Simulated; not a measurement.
A hypothetical structure for Ca3RuS4. It takes space group Pmmm (No. 47, orthorhombic). The conventional cell has a = 3.895 Å, b = 5.537 Å, c = 7.613 Å, α = 90.00°, β = 90.00°, γ = 90.00°. Nearest to Ru lie 6 S at 2.51 to 2.77 Å. Nearest to Ca lie 6 S at 2.67 to 2.78 Å. Nearest to Ca lie 6 S at 2.77 to 2.96 Å. Nearest to S lie 2 Ru at 2.51 Å and 4 Ca at 2.78 to 2.96 Å. S has 4 Ca at 2.67 Å and 2 Ru at 2.77 Å nearest. Nearest to S lie 6 Ca at 2.77 to 2.78 Å. Farther neighbours and most contacts between anions are not listed. The calculation used DFT, PBE, plane-wave PAW, files of the set soft_1, scalar-relativistic, no spin, cell and ions relaxed at zero pressure; PAW set soft_1 (and 1 further level or step), with cutoff 420 eV, 7×5×4 k-mesh, Fermi-Dirac occupations, smearing width 0.05 eV, PAW set soft 1 in one of its runs. The space group, relaxed is Pmmm. The conventional cell is a = 3.895, b = 5.537, c = 7.613 Å; α = 90.0°, β = 90.0°, γ = 90.0°. The volume per atom is 20.52 Å³ (guess 22.42). It took 2 runs, 34 s in all on 4 threads of Intel Xeon Platinum 8375C at 2.90GHz (Ice Lake), shared host (the runs of this entry). Ca3RuS4 relaxes to Pmmm with a = 3.895, b = 5.537 and c = 7.613 Å. The guessed volume was 9 % too large. Bands cross the Fermi level, so it is a metal or semimetal at this level. Semilocal functionals can close a small real gap, so this isn't settled for compounds with anions. The runs have no spin, and magnetism wasn't tested.

[Hosts, paths, dates, database ids (printed as entryN), source tags and the programs' standing remarks are cut or masked in the printed files.]
